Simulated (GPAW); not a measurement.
Records of electronic-structure calculations.

```
! title: 2H-MoSSe monolayer: simulated STM images
! method: GPAW, PAW setups; slab in vacuum (and 1 further level or step)
! program: GPAW 26.7.0
! settings of one run: mode pw, cutoff 400 eV, PBE, k mesh (12, 12), fermi-dirac smearing, smearing width 0.05 eV, nbands 160, dipole on, probe 6.8 Å, height 3 Å, vac 9 Å, STM (-0.5, 0.5) V
! cost: 3 runs, 7.1 min in all on 1 thread of Arm Neoverse V2, shared host (the runs of this entry)
! notes: The levels nearest the Fermi level on the mesh lie 1.54 eV apart, so the slab is gapped there: the smearing puts the Fermi level inside the gap, and from either face the ionisation energy is the work function plus 0.80 eV. Both are Kohn-Sham levels on the mesh, and semilocal gaps are too small, so the affinity tends to come out too large and the ionisation energy too small. The relaxation of atoms and cell ran in a fully periodic cell without the dipole layer, so the atoms of this polar layer felt a small spurious field. The layer’s cell and atoms come from the relaxation; spin-orbit coupling and temperature are left out.
! work function, upper and lower face (Fermi level placed in the gap by the smearing): 5.239 and 4.483 eV
! ionisation energy from the upper face (highest filled level on the mesh): 6.03 eV
! electron affinity from the upper face (lowest empty Kohn-Sham level on the mesh): 4.49 eV
! dipole along the normal: -0.0382 e Å
CELL_PARAMETERS angstrom
3.25058 0.00000 0.00000
-1.62529 2.81508 0.00000
0.00000 0.00000 21.23270
ATOMIC_POSITIONS crystal
Se 0.33333 0.66667 0.42387
Mo 0.00000 0.00000 0.50414
S 0.33333 0.66667 0.57612
```

[Logs are printed without paths, hosts, clocks, repeated set-up lines and the standing remarks that a program may print on its own settings, such as how far it seeks lower states.]

[Hosts, paths, dates, database ids (printed as entryN), source tags and the programs' standing remarks are cut or masked in the printed files.]
